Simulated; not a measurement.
Computed results, one entry a study.

```
! title: Simulated STM of Pt(210)
! method: plane-wave DFT, LDA, built-in PAW; Tersoff-Hamann images (and 1 further level or step)
! program: unnamed code
! settings of one run: cutoff 420 eV, 16×14×1 k-mesh, Fermi-Dirac occupations, smearing width 0.05 eV, surface Pt(210), biases (-0.3, -1, -2, 0.3, 1, 2) V, heights (3, 5) Å
! cost: 4 runs, 7.9 min in all on 4 threads of Intel Xeon Platinum 8488C (Sapphire Rapids), shared host (the runs of this entry)
! notes: The program’s warnings: xc potential rough in thin density. The in-plane cell was held at the value typed in, not relaxed. Spin-orbit coupling is left out, which matters for the bands of elements this heavy.
! work function: 5.61 eV
! filled states, sample bias -0.3 V, setpoint the mean density at 3 Å: corrugation 0.71 Å, highest over Pt
! filled states, sample bias -0.3 V, setpoint the mean density at 5 Å: corrugation 0.29 Å, highest over Pt
! filled states, sample bias -1 V, setpoint the mean density at 3 Å: corrugation 0.63 Å, highest over Pt
! filled states, sample bias -1 V, setpoint the mean density at 5 Å: corrugation 0.24 Å, highest over Pt
! filled states, sample bias -2 V, setpoint the mean density at 3 Å: corrugation 0.56 Å, highest over Pt
! filled states, sample bias -2 V, setpoint the mean density at 5 Å: corrugation 0.21 Å, highest over Pt
! empty states, sample bias +0.3 V, setpoint the mean density at 3 Å: corrugation 0.70 Å, highest over Pt
! empty states, sample bias +0.3 V, setpoint the mean density at 5 Å: corrugation 0.22 Å, highest over Pt
! empty states, sample bias +1 V, setpoint the mean density at 3 Å: corrugation 0.61 Å, highest over Pt
! empty states, sample bias +1 V, setpoint the mean density at 5 Å: corrugation 0.20 Å, highest over Pt
! empty states, sample bias +2 V, setpoint the mean density at 3 Å: corrugation 0.57 Å, highest over Pt
! empty states, sample bias +2 V, setpoint the mean density at 5 Å: corrugation 0.18 Å, highest over Pt
CELL_PARAMETERS angstrom
3.92000 0.00000 0.00000
-1.96000 4.38269 0.00000
0.00000 0.00000 25.76539
ATOMIC_POSITIONS crystal
Pt 0.10000 0.20000 0.32990
Pt 0.80000 0.60000 0.36392
Pt 0.50000 0.00000 0.39794
Pt 0.20252 0.40476 0.43000
Pt 0.90647 0.81316 0.46437
Pt 0.60927 0.21866 0.49826
Pt 0.30613 0.61184 0.53073
Pt 0.00838 0.01710 0.56231
Pt 0.72147 0.44322 0.60167
Pt 0.41576 0.83160 0.63254
Pt 0.10952 0.21961 0.65724
```

[Logs are printed without paths, hosts, clocks, repeated set-up lines and the standing remarks that a program may print on its own settings, such as how far it seeks lower states.]

[Hosts, paths, dates, database ids (printed as entryN), source tags and the programs' standing remarks are cut or masked in the printed files.]
